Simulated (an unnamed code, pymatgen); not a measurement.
# What cell gives these lines?

Radiation: Cu Kα1 X-rays, λ = 1.54056 Å. One phase. It contains Cd and Cu.

The pattern is calculated, not measured: kinematic powder X-ray diffraction, neutral independent atoms without anomalous dispersion, Lorentz-polarisation factor of an unpolarised beam without monochromator (pymatgen; isotropic B of 0.22 Å² (Cd) and 0.32 Å² (Cu)). Listed are lines of intensity 0.1 or more between 5° and 75°.

2θ in degrees (relative intensity): 21.115 (1.3), 23.330 (4.0), 29.536 (1.1), 36.592 (100), 38.375 (1.1), 42.261 (33), 42.992 (16), 47.705 (0.6), 48.828 (1.1), 53.023 (0.4), 58.396 (0.6), 58.975 (0.3), 61.304 (10), 61.866 (19), 65.605 (0.2), 66.521 (0.2), 69.500 (0.2), 73.556 (22), 74.586 (11), 74.685 (0.1)

**Task.** Index the lines, give the cell and say what the absences tell of the space group.

A cell with tetragonal axes accounts for every line: 1/d² = (h² + k²)/a² + l²/c². Least squares over the listed lines gives 1/a² = 0.054758 and 1/c² = 0.014144 Å⁻².

| 2θ (°) | 1/d² obs | hkl | 1/d² calc |
| --- | --- | --- | --- |
| 21.115 | 0.05658 | 002 | 0.05658 |
| 23.330 | 0.06890 | 101 | 0.06890 |
| 29.536 | 0.10951 | 110 | 0.10952 |
| 36.592 | 0.16610 | 112 | 0.16609 |
| 38.375 | 0.18205 | 103 | 0.18206 |
| 42.261 | 0.21903 | 200 | 0.21903 |
| 42.992 | 0.22631 | 004 | 0.22631 |
| 47.705 | 0.27561 | 202 | 0.27561 |
| 48.828 | 0.28793 | 211 | 0.28793 |
| 53.023 | 0.33582 | 114 | 0.33582 |
| 58.396 | 0.40109 | 213 | 0.40109 |
| 58.975 | 0.40836 | 105 | 0.40837 |
| 61.304 | 0.43807 | 220 | 0.43806 |
| 61.866 | 0.44534 | 204 | 0.44534 |
| 65.605 | 0.49464 | 222 | 0.49464 |
| 66.521 | 0.50696 | 301 | 0.50696 |
| 69.500 | 0.54758 | 310 | 0.54758 |
| 73.556 | 0.60415 | 312 | 0.60415 |
| 74.586 | 0.61872 | 116 | 0.61871 |
| 74.685 | 0.62012 | 303 | 0.62012 |

Cell: a = 4.2734 Å, c = 8.4083 Å; volume 153.6 Å³.

All indices obey h+k+l=2n, so the lattice is body-centred (I). The space group sets no further condition on zones or rows. Absences alone leave I4, I-4, I4/m, I422, I4mm, I-4m2, I-42m and I4/mmm; intensities must choose among them.

The lines alone don't give the cell's content. In the model, 2 formula units of Cd3Cu fill the cell, 19.2 Å³ a site, density 8.67 g/cm³.

The pattern was computed from this structure, Cd3Cu, I4/mmm (no. 139):

| site | atom | x | y | z |
| --- | --- | --- | --- | --- |
| 2b | Cd | 1/2 | 1/2 | 0 |
| 4d | Cd | 1/2 | 0 | 1/4 |
| 2a | Cu | 0 | 0 | 0 |

The structure is made up (other elements in a known structure type) and was relaxed with DFT (PBE) in that symmetry; it need not be stable.

Measured cost of the runs behind these results (Cd3Cu), all on 4 threads of Intel Xeon Platinum 8259CL at 2.50GHz (Skylake/Cascade Lake), shared host:

| program | run | level | atoms | k-mesh | cutoff | wall time |
| --- | --- | --- | --- | --- | --- | --- |
| pymatgen | X-ray powder pattern | – | – | – | – | 1.6 s |
| unnamed code | cell relaxation | PBE, spin-polarised | 4 | 9×9×9 | 420 eV | 64 s |

[A formula made up here can match a known compound.]
